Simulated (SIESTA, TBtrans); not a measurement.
# Transport through 1,2-ethanedithiolate between adatoms on two Cu(111) faces, 3 x 3 cell, first of a series, part 3 of 4

Aim: the trend of the conductance over a series that starts from 1,2-ethanedithiolate between adatoms on two Cu(111) faces, 3 x 3 cell. The current runs along the third cell vector; the first and last atoms are layers of the leads.

SIESTA 5.4.2 and TBtrans 5.4.2; PBE, numerical atomic orbitals (SZP), PseudoDojo norm-conserving files converted to PSML; Green functions with half-infinite leads (the session's first sound run).

So far, conductance (G₀): step 4 (transmission at zero bias, 82 atoms, case carbon atoms 2) 0.153. Also open channels of the lead: step 4 7.31.

In doubt: a PseudoDojo file used here is known to give poor structures and forces, which bears on pressures, cells, forces and phonons.

### Step 5. The junction at zero bias, 88 atoms, case carbon atoms 4

This step: PBE, numerical atomic orbitals (SZP), PseudoDojo norm-conserving files converted to PSML; periodic run of the junction (SIESTA 5.4.2).

System of this step: 1,4-butanedithiolate between adatoms on two Cu(111) faces, 3 x 3 cell. The cell holds 88 atoms: 74 Cu, 2 S, 8 H and 4 C. Its edges and angles: a = 7.722 Å, b = 7.722 Å, c = 28.532 Å, α = 90.0°, β = 90.0°, γ = 60.0°. Regions: left electrode layer, 27 atoms (27 Cu); scattering region, 34 atoms (20 Cu, 2 S, 8 H and 4 C); right electrode layer, 27 atoms (27 Cu). The structure's axis is c.

Changed here: carbon atoms 4.

DEV.fdf reads:

```
SystemLabel DEV
NumberOfAtoms 88
NumberOfSpecies 4
%block ChemicalSpeciesLabel
  1 29 Cu
  2 16 S
  3 1 H
  4 6 C
%endblock ChemicalSpeciesLabel
LatticeConstant 1.0 Ang
%block LatticeVectors
  7.721606 0.000000 0.000000
  3.860803 6.687107 0.000000
  0.000000 0.000000 28.532008
%endblock LatticeVectors
AtomicCoordinatesFormat Ang
%block AtomicCoordinatesAndAtomicSpecies
  0.000000 0.000000 1.050777 1
  1.286934 2.229036 1.050777 1
  2.573869 4.458071 1.050777 1
  2.573869 0.000000 1.050777 1
  3.860803 2.229036 1.050777 1
  5.147737 4.458071 1.050777 1
  5.147737 0.000000 1.050777 1
  6.434672 2.229036 1.050777 1
  7.721606 4.458071 1.050777 1
  1.286934 0.743012 3.152332 1
  2.573869 2.972048 3.152332 1
  3.860803 5.201083 3.152332 1
  3.860803 0.743012 3.152332 1
  5.147737 2.972048 3.152332 1
  6.434672 5.201083 3.152332 1
  6.434672 0.743012 3.152332 1
  7.721606 2.972048 3.152332 1
  9.008540 5.201083 3.152332 1
  2.573869 1.486024 5.253887 1
  3.860803 3.715059 5.253887 1
  5.147737 5.944095 5.253887 1
  5.147737 1.486024 5.253887 1
  6.434672 3.715059 5.253887 1
  7.721606 5.944095 5.253887 1
  7.721606 1.486024 5.253887 1
  9.008540 3.715059 5.253887 1
  10.295475 5.944095 5.253887 1
  3.860803 2.229036 7.145287 1
  3.247940 1.015977 9.013148 2
  2.154398 2.505328 10.543380 3
  2.796511 1.626783 10.661887 4
  4.625164 2.749348 10.944822 3
  2.217660 0.849206 11.170323 3
  4.046235 1.976043 11.465472 4
  4.690885 1.093227 11.562179 3
  3.030725 3.364861 12.766719 3
  3.675374 2.482043 12.863425 4
  5.503953 3.608873 13.158583 3
  3.096442 1.708739 13.384072 3
  4.925097 2.831298 13.667014 4
  5.567207 1.952751 13.785520 3
  4.473663 3.442101 15.315753 2
  3.860803 2.229036 17.183612 1
  1.286934 0.743012 19.075011 1
  2.573869 2.972048 19.075011 1
  3.860803 5.201083 19.075011 1
  3.860803 0.743012 19.075011 1
  5.147737 2.972048 19.075011 1
  6.434672 5.201083 19.075011 1
  6.434672 0.743012 19.075011 1
  7.721606 2.972048 19.075011 1
  9.008540 5.201083 19.075011 1
  2.573869 1.486024 21.176566 1
  3.860803 3.715059 21.176566 1
  5.147737 5.944095 21.176566 1
  5.147737 1.486024 21.176566 1
  6.434672 3.715059 21.176566 1
  7.721606 5.944095 21.176566 1
  7.721606 1.486024 21.176566 1
  9.008540 3.715059 21.176566 1
  10.295475 5.944095 21.176566 1
  0.000000 0.000000 23.278121 1
  1.286934 2.229036 23.278121 1
  2.573869 4.458071 23.278121 1
  2.573869 0.000000 23.278121 1
  3.860803 2.229036 23.278121 1
  5.147737 4.458071 23.278121 1
  5.147737 0.000000 23.278121 1
  6.434672 2.229036 23.278121 1
  7.721606 4.458071 23.278121 1
  1.286934 0.743012 25.379676 1
  2.573869 2.972048 25.379676 1
  3.860803 5.201083 25.379676 1
  3.860803 0.743012 25.379676 1
  5.147737 2.972048 25.379676 1
  6.434672 5.201083 25.379676 1
  6.434672 0.743012 25.379676 1
  7.721606 2.972048 25.379676 1
  9.008540 5.201083 25.379676 1
  2.573869 1.486024 27.481231 1
  3.860803 3.715059 27.481231 1
  5.147737 5.944095 27.481231 1
  5.147737 1.486024 27.481231 1
  6.434672 3.715059 27.481231 1
  7.721606 5.944095 27.481231 1
  7.721606 1.486024 27.481231 1
  9.008540 3.715059 27.481231 1
  10.295475 5.944095 27.481231 1
%endblock AtomicCoordinatesAndAtomicSpecies
XC.Functional GGA
XC.Authors PBE
PAO.BasisSize SZP
PAO.EnergyShift 0.01 Ry
PAO.SplitNorm 0.15
Mesh.Cutoff 300 Ry
ElectronicTemperature 300 K
Spin non-polarized
MaxSCFIterations 200
SCF.MustConverge true
SCF.DM.Tolerance 0.0001
SCF.H.Tolerance 0.001 eV
SCF.Mixer.Method Pulay
SCF.Mixer.Weight 0.05
SCF.Mixer.History 10
WriteMullikenPop 1
%block kgrid.MonkhorstPack
  4 0 0 0.0
  0 4 0 0.0
  0 0 2 0.0
%endblock kgrid.MonkhorstPack
%block TS.Elecs
  Left
  Right
%endblock TS.Elecs
%block TS.Elec.Left
  HS ELEC.TSHS
  chemical-potential Left
  semi-inf-direction -A3
  electrode-position 1
  bulk false
  Eta 0.0001 eV
  Out-of-core true
  tbt.Out-of-core false
%endblock TS.Elec.Left
%block TS.Elec.Right
  HS ELEC.TSHS
  chemical-potential Right
  semi-inf-direction +A3
  electrode-position end -1
  bulk false
  Eta 0.0001 eV
  Out-of-core true
  tbt.Out-of-core false
%endblock TS.Elec.Right
%block TS.ChemPots
  Left
  Right
%endblock TS.ChemPots
%block TS.ChemPot.Left
  mu V/2
  contour.eq
    begin
      C-Left
      T-Left
    end
%endblock TS.ChemPot.Left
%block TS.Contour.C-Left
  part circle
  from -130.0 eV + V/2 to -10 kT + V/2
  points 40
  method g-legendre
%endblock TS.Contour.C-Left
%block TS.Contour.T-Left
  part tail
  from prev to inf
  points 10
  method g-fermi
%endblock TS.Contour.T-Left
%block TS.ChemPot.Right
  mu -V/2
  contour.eq
    begin
      C-Right
      T-Right
    end
%endblock TS.ChemPot.Right
%block TS.Contour.C-Right
  part circle
  from -130.0 eV - V/2 to -10 kT - V/2
  points 40
  method g-legendre
%endblock TS.Contour.C-Right
%block TS.Contour.T-Right
  part tail
  from prev to inf
  points 10
  method g-fermi
%endblock TS.Contour.T-Right
TS.Elecs.Neglect.Principal true
TS.Contours.Eq.Pole 2.5 eV
%block TS.Contours.nEq
  neq
%endblock TS.Contours.nEq
%block TS.Contour.nEq.neq
  part line
  from -|V|/2 - 5 kT to |V|/2 + 5 kT
  delta 0.02 eV
  method mid-rule
%endblock TS.Contour.nEq.neq
SaveElectrostaticPotential true
DM.UseSaveDM true
SolutionMethod diagon
TS.HS.Save true
```

On the command line:

```sh
$ OMP_NUM_THREADS=1 mpirun -n 4 siesta DEV.fdf > s1.scf0.out
```

The program printed:

```text
[...]
initatomlists: Number of atoms, orbitals, and projectors:     88  1048  1440
siesta: k-grid: Number of k-points = 23
Attempting to read DM from file... Failed...
InitMesh: MESH = 72 x 72 x 300 = 1555200
[...]
iscf     Eharris(eV)        E_KS(eV)     FreeEng(eV)     dDmax    Ef(eV) dHmax(eV)
[...]
scf:   31  -383053.647922  -383053.647920  -383053.722592  0.000035 -2.566803  0.003030
   scf:   32  -383053.647925  -383053.647923  -383053.722593  0.000034 -2.567003  0.003301
   scf:   33  -383053.647937  -383053.647931  -383053.722595  0.000101 -2.567661  0.000480
   scf:   34  -383053.647930  -383053.647930  -383053.722595  0.000017 -2.567636  0.000256
[...]
SCF Convergence by DM+H criterion
max |DM_out - DM_in|         :     0.0000170252
max |H_out - H_in|      (eV) :     0.0002558340
SCF cycle converged after 34 iterations
siesta:         Total = -383053.647930
siesta:         Fermi =      -2.567636
dhscf: Vacuum level (max, mean) =    2.435839    2.188854 eV
Job completed
```

Run time: 24 min. Hardware: 4 MPI ranks of Arm Neoverse V1, shared host; peak memory 1.4 GiB.

The largest force on an atom between the electrode layers is 2.5 eV/Å, so this geometry lies well off its minimum at this level.

### Step 6. Transmission at zero bias, 88 atoms, case carbon atoms 4

This step: PBE, numerical atomic orbitals (SZP), PseudoDojo norm-conserving files converted to PSML; Hamiltonian of the periodic cell between leads' self-energies (TBtrans 5.4.2).

TBT.fdf reads:

```
TS.Voltage 0 eV
TBT.HS DEV.TSHS
%block TBT.k
  4 0 0 0.0
  0 4 0 0.0
  0 0 1 0.0
%endblock TBT.k
%block TBT.Contour.line
  from -1.02 eV to 1.02 eV
  delta 0.04 eV
  method mid-rule
%endblock TBT.Contour.line
TBT.T.Bulk true
TBT.DOS.Gf true
TBT.T.Eig 3
TBT.Elecs.Eta 0.0001 eV
%include DEV.fdf
```

On the command line:

```sh
$ OMP_NUM_THREADS=1 mpirun -n 4 tbtrans TBT.fdf > s1.tbt0.out
```

The program printed:

```text
[set-up: chosen lines alone; mixer, timer, moment and ruler lines and repeats of a warning are left out throughout]
                           *  WELCOME TO TBtrans  *
reinit: Reading from file TBT.fdf
reinit: System Label: DEV
tbt: Number of transport k-points = 10
tbt: Electronic temperature (reference)             =  300.0000 K
tbt: No applied bias
tbt:           >> Electrodes <<
tbt: >> Left
tbt:   Chemical shift                               =    0.000000 eV
tbt:   Electronic temperature                       =  300.000000 K
[...]
tbt:   Electronic temperature                       =  300.000000 K
tbt:   Electrode self-energy imaginary Eta          =  0.1000E-03 eV
ts:              >> TBtrans contour <<
 Left principal cell is perfect!
 Right principal cell is perfect!
Region (34): [A]-device
  [ 28 -- 61 ]
  [ 1 -- 27 ]
  [ 28 -- 35 ]
  [ 62 -- 88 ]
  [ 43 -- 61 ]
Region (4): [TRI] device region
tbt: [memory] sum of electrode and sparse: 32.644 MB
tbt: Estimated file size of DEV.TBT.nc: 2.062 MB
[...]
Currents (ensure entire Fermi function window):
Left -> Right, V [V] / I [A]:  0.00000     V /  0.00000     A
Left -> Right, V [V] / P [W]:  0.00000     V /  0.00000     W
```

The job ended after 10 min (4 MPI ranks; peak memory 0.42 GiB).

One spin. The transmission by energy, zero at the Fermi level:

| energy (eV) | transmission |
| --- | --- |
| -1.000 | 0.0119 |
| -0.920 | 0.0178 |
| -0.880 | 0.0224 |
| -0.800 | 0.0362 |
| -0.720 | 0.0528 |
| -0.640 | 0.0594 |
| -0.600 | 0.0606 |
| -0.520 | 0.0820 |
| -0.440 | 0.224 |
| -0.360 | 0.847 |
| -0.320 | 0.953 |
| -0.240 | 0.934 |
| -0.200 | 0.982 |
| -0.160 | 0.805 |
| -0.120 | 0.458 |
| -0.040 | 0.108 |
| 0.000 | 0.0576 |
| 0.040 | 0.0380 |
| 0.120 | 0.0440 |
| 0.160 | 0.0286 |
| 0.240 | 0.0106 |
| 0.320 | 0.00603 |
| 0.360 | 0.00490 |
| 0.440 | 0.00355 |
| 0.520 | 0.00280 |
| 0.600 | 0.00235 |
| 0.640 | 0.00219 |
| 0.720 | 0.00199 |
| 0.800 | 0.00191 |
| 0.880 | 0.00204 |
| 0.920 | 0.00365 |
| 1.000 | 0.00215 |

The conductance is 0.0830 G0, 0.54 times that of the case carbon atoms 2. That is a thermal mean; T at the Fermi level itself gives 0.0576 G0. At the Fermi level one eigenchannel carries it, with T = 0.058 (means over the transverse mesh).

### Step 7. Self-consistent junction, 0 V, 94 atoms, case carbon atoms 6

This step: PBE, numerical atomic orbitals (SZP), PseudoDojo norm-conserving files converted to PSML; periodic run of the junction (SIESTA 5.4.2).

System of this step: 1,6-hexanedithiolate between adatoms on two Cu(111) faces, 3 x 3 cell. The cell holds 94 atoms: 74 Cu, 2 S, 12 H and 6 C. Its edges and angles: a = 7.722 Å, b = 7.722 Å, c = 31.042 Å, α = 90.0°, β = 90.0°, γ = 60.0°. Regions: left electrode layer, 27 atoms (27 Cu); scattering region, 40 atoms (20 Cu, 2 S, 12 H and 6 C); right electrode layer, 27 atoms (27 Cu). The structure's axis is c.

Changed here: carbon atoms 6.

Changes to DEV.fdf since step 5:

```diff
@@ -1,3 +1,3 @@
 SystemLabel DEV
-NumberOfAtoms 88
+NumberOfAtoms 94
 NumberOfSpecies 4
@@ -13,3 +13,3 @@
   3.860803 6.687107 0.000000
-  0.000000 0.000000 28.532008
+  0.000000 0.000000 31.041978
 %endblock LatticeVectors
@@ -45,62 +45,11 @@
   3.860803 2.229036 7.145287 1
-  3.247940 1.015977 9.013148 2
-  2.154398 2.505328 10.543380 3
-  2.796511 1.626783 10.661887 4
-  4.625164 2.749348 10.944822 3
-  2.217660 0.849206 11.170323 3
-  4.046235 1.976043 11.465472 4
-  4.690885 1.093227 11.562179 3
-  3.030725 3.364861 12.766719 3
-  3.675374 2.482043 12.863425 4
-  5.503953 3.608873 13.158583 3
-  3.096442 1.708739 13.384072 3
-  4.925097 2.831298 13.667014 4
-  5.567207 1.952751 13.785520 3
-  4.473663 3.442101 15.315753 2
-  3.860803 2.229036 17.183612 1
-  1.286934 0.743012 19.075011 1
-  2.573869 2.972048 19.075011 1
-  3.860803 5.201083 19.075011 1
-  3.860803 0.743012 19.075011 1
-  5.147737 2.972048 19.075011 1
-  6.434672 5.201083 19.075011 1
-  6.434672 0.743012 19.075011 1
-  7.721606 2.972048 19.075011 1
-  9.008540 5.201083 19.075011 1
-  2.573869 1.486024 21.176566 1
-  3.860803 3.715059 21.176566 1
-  5.147737 5.944095 21.176566 1
-  5.147737 1.486024 21.176566 1
-  6.434672 3.715059 21.176566 1
-  7.721606 5.944095 21.176566 1
-  7.721606 1.486024 21.176566 1
-  9.008540 3.715059 21.176566 1
-  10.295475 5.944095 21.176566 1
-  0.000000 0.000000 23.278121 1
-  1.286934 2.229036 23.278121 1
-  2.573869 4.458071 23.278121 1
-  2.573869 0.000000 23.278121 1
-  3.860803 2.229036 23.278121 1
-  5.147737 4.458071 23.278121 1
-  5.147737 0.000000 23.278121 1
-  6.434672 2.229036 23.278121 1
-  7.721606 4.458071 23.278121 1
-  1.286934 0.743012 25.379676 1
-  2.573869 2.972048 25.379676 1
-  3.860803 5.201083 25.379676 1
-  3.860803 0.743012 25.379676 1
-  5.147737 2.972048 25.379676 1
-  6.434672 5.201083 25.379676 1
-  6.434672 0.743012 25.379676 1
-  7.721606 2.972048 25.379676 1
-  9.008540 5.201083 25.379676 1
-  2.573869 1.486024 27.481231 1
-  3.860803 3.715059 27.481231 1
-  5.147737 5.944095 27.481231 1
-  5.147737 1.486024 27.481231 1
-  6.434672 3.715059 27.481231 1
-  7.721606 5.944095 27.481231 1
-  7.721606 1.486024 27.481231 1
-  9.008540 3.715059 27.481231 1
-  10.295475 5.944095 27.481231 1
+  5.011145 2.754182 9.078410 2
+  3.284648 3.520707 10.555995 3
+[... 58 atom lines left out ...]
+  5.147737 1.486024 29.991201 1
+  6.434672 3.715059 29.991201 1
+  7.721606 5.944095 29.991201 1
+  7.721606 1.486024 29.991201 1
+  9.008540 3.715059 29.991201 1
+  10.295475 5.944095 29.991201 1
 %endblock AtomicCoordinatesAndAtomicSpecies
```

Atom lines that are left out differ too.

On the command line:

```sh
$ OMP_NUM_THREADS=1 mpirun -n 4 siesta DEV.fdf > s2.scf0.out
```

The program printed:

```text
[...]
initatomlists: Number of atoms, orbitals, and projectors:     94  1082  1476
siesta: k-grid: Number of k-points = 23
Attempting to read DM from file... Failed...
InitMesh: MESH = 72 x 72 x 324 = 1679616
[...]
iscf     Eharris(eV)        E_KS(eV)     FreeEng(eV)     dDmax    Ef(eV) dHmax(eV)
[...]
scf:   25  -383442.406694  -383442.406626  -383442.479745  0.000265 -2.702585  0.004232
   scf:   26  -383442.406656  -383442.406641  -383442.479754  0.000105 -2.702983  0.003351
   scf:   27  -383442.406660  -383442.406651  -383442.479761  0.000151 -2.702998  0.001795
   scf:   28  -383442.406654  -383442.406652  -383442.479762  0.000028 -2.703090  0.000979
[...]
SCF Convergence by DM+H criterion
max |DM_out - DM_in|         :     0.0000279998
max |H_out - H_in|      (eV) :     0.0009792902
SCF cycle converged after 28 iterations
siesta:         Total = -383442.406652
siesta:         Fermi =      -2.703090
dhscf: Vacuum level (max, mean) =    2.194012    1.877507 eV
Job completed
```

Elapsed: 21 min, on 4 MPI ranks; peak memory 1.4 GiB.

The largest force on an atom between the electrode layers is 2.8 eV/Å, so this geometry lies well off its minimum at this level.

### Step 8. T(E) at 0 V, 94 atoms, case carbon atoms 6

This step: PBE, numerical atomic orbitals (SZP), PseudoDojo norm-conserving files converted to PSML; Hamiltonian of the periodic cell between leads' self-energies (TBtrans 5.4.2).

TBT.fdf is that of step 6.

On the command line:

```sh
$ OMP_NUM_THREADS=1 mpirun -n 4 tbtrans TBT.fdf > s2.tbt0.out
```

The program printed:

```text
[set-up: chosen lines alone; mixer, timer, moment and ruler lines and repeats of a warning are left out throughout]
                           *  WELCOME TO TBtrans  *
reinit: Reading from file TBT.fdf
reinit: System Label: DEV
tbt: Number of transport k-points = 10
tbt: Electronic temperature (reference)             =  300.0000 K
tbt: No applied bias
tbt:           >> Electrodes <<
tbt: >> Left
tbt:   Chemical shift                               =    0.000000 eV
tbt:   Electronic temperature                       =  300.000000 K
[...]
tbt:   Electronic temperature                       =  300.000000 K
tbt:   Electrode self-energy imaginary Eta          =  0.1000E-03 eV
ts:              >> TBtrans contour <<
 Left principal cell is perfect!
 Right principal cell is perfect!
Region (40): [A]-device
  [ 28 -- 67 ]
  [ 1 -- 27 ]
  [ 28 -- 35 ]
  [ 68 -- 94 ]
  [ 49 -- 67 ]
Region (4): [TRI] device region
tbt: [memory] sum of electrode and sparse: 32.895 MB
tbt: Estimated file size of DEV.TBT.nc: 2.129 MB
[...]
Currents (ensure entire Fermi function window):
Left -> Right, V [V] / I [A]:  0.00000     V /  0.00000     A
Left -> Right, V [V] / P [W]:  0.00000     V /  0.00000     W
```

Wall time 10 min (4 MPI ranks); peak memory 0.43 GiB.

One spin. The transmission by energy, zero at the Fermi level:

energy (eV), transmission and a bar:
```
   -1.000     0.0053 ###
   -0.920     0.0122 #######
   -0.880     0.0165 ##########
   -0.800     0.0220 #############
   -0.720     0.0242 ##############
   -0.640     0.0306 ##################
   -0.600     0.0376 #######################
   -0.520     0.0499 ##############################
   -0.440     0.0416 #########################
   -0.360     0.0233 ##############
   -0.320     0.0206 ############
   -0.280     0.0252 ###############
   -0.240     0.0151 #########
   -0.160     0.0067 ####
   -0.120     0.0051 ###
   -0.040     0.0032 ##
    0.000     0.0030 #
    0.040     0.0045 ##
    0.120     0.0137 ########
    0.160     0.0072 ####
    0.240     0.0019 #
    0.320     0.0011 
    0.360     0.0010 
    0.440     0.0008 
    0.520     0.0007 
    0.600     0.0007 
    0.640     0.0007 
    0.720     0.0006 
    0.800     0.0007 
    0.880     0.0008 
    0.920     0.0013 
    1.000     0.0006
```

The conductance is 0.00413 G0, 0.027 times that of the case carbon atoms 2. That is a thermal mean; T at the Fermi level itself gives 0.00298 G0, and T(E) is not smooth near it. At the Fermi level one eigenchannel carries it, with T = 0.0030 (means over the transverse mesh).

### Step 9. The junction at zero bias, 100 atoms, case carbon atoms 8

This step: PBE, numerical atomic orbitals (SZP), PseudoDojo norm-conserving files converted to PSML; periodic run of the junction (SIESTA 5.4.2).

System of this step: 1,8-octanedithiolate between adatoms on two Cu(111) faces, 3 x 3 cell. The cell holds 100 atoms: 74 Cu, 2 S, 16 H and 8 C. Its edges and angles: a = 7.722 Å, b = 7.722 Å, c = 33.171 Å, α = 90.0°, β = 90.0°, γ = 60.0°. Regions: left electrode layer, 27 atoms (27 Cu); scattering region, 46 atoms (20 Cu, 2 S, 16 H and 8 C); right electrode layer, 27 atoms (27 Cu). The structure's axis is c.

Changed here: carbon atoms 8.

Changes to DEV.fdf since step 7:

```diff
@@ -1,3 +1,3 @@
 SystemLabel DEV
-NumberOfAtoms 94
+NumberOfAtoms 100
 NumberOfSpecies 4
@@ -13,3 +13,3 @@
   3.860803 6.687107 0.000000
-  0.000000 0.000000 31.041978
+  0.000000 0.000000 33.170708
 %endblock LatticeVectors
@@ -45,11 +45,11 @@
   3.860803 2.229036 7.145287 1
-  5.011145 2.754182 9.078410 2
-  3.284648 3.520707 10.555995 3
-[... 58 atom lines left out ...]
-  5.147737 1.486024 29.991201 1
-  6.434672 3.715059 29.991201 1
-  7.721606 5.944095 29.991201 1
-  7.721606 1.486024 29.991201 1
-  9.008540 3.715059 29.991201 1
-  10.295475 5.944095 29.991201 1
+  2.229088 2.108565 8.775923 2
+  2.888718 0.394514 10.318855 3
+[... 64 atom lines left out ...]
+  5.147737 1.486024 32.119930 1
+  6.434672 3.715059 32.119930 1
+  7.721606 5.944095 32.119930 1
+  7.721606 1.486024 32.119930 1
+  9.008540 3.715059 32.119930 1
+  10.295475 5.944095 32.119930 1
 %endblock AtomicCoordinatesAndAtomicSpecies
```

Atom lines that are left out differ too.

On the command line:

```sh
$ OMP_NUM_THREADS=1 mpirun -n 4 siesta DEV.fdf > s3.scf0.out
```

The program printed:

```text
[...]
initatomlists: Number of atoms, orbitals, and projectors:    100  1116  1512
siesta: k-grid: Number of k-points = 23
Attempting to read DM from file... Failed...
InitMesh: MESH = 72 x 72 x 360 = 1866240
[...]
iscf     Eharris(eV)        E_KS(eV)     FreeEng(eV)     dDmax    Ef(eV) dHmax(eV)
[...]
scf:   29  -383830.620265  -383830.620250  -383830.693322  0.000107 -2.863052  0.002577
   scf:   30  -383830.620267  -383830.620259  -383830.693329  0.000087 -2.863030  0.002318
   scf:   31  -383830.620267  -383830.620263  -383830.693333  0.000106 -2.863242  0.000923
   scf:   32  -383830.620264  -383830.620264  -383830.693333  0.000015 -2.863273  0.000764
[...]
SCF Convergence by DM+H criterion
max |DM_out - DM_in|         :     0.0000148221
max |H_out - H_in|      (eV) :     0.0007635085
SCF cycle converged after 32 iterations
siesta:         Total = -383830.620264
siesta:         Fermi =      -2.863273
dhscf: Vacuum level (max, mean) =    2.060935    1.722855 eV
Job completed
```

The job ended after 25 min (4 MPI ranks; peak memory 1.5 GiB).

The largest force on an atom between the electrode layers is 2.6 eV/Å, so this geometry lies well off its minimum at this level.

[end of part 3 of 4]

[Logs are printed without paths, hosts, clocks, repeated set-up lines and the standing remarks that a program may print on its own settings, such as how far it seeks lower states.]

[Hosts, paths, dates, database ids (printed as entryN), source tags and the programs' standing remarks are cut or masked in the printed files.]

[The hand estimate by Mott's formula is printed only where it lies within 25 % of the full integral.]
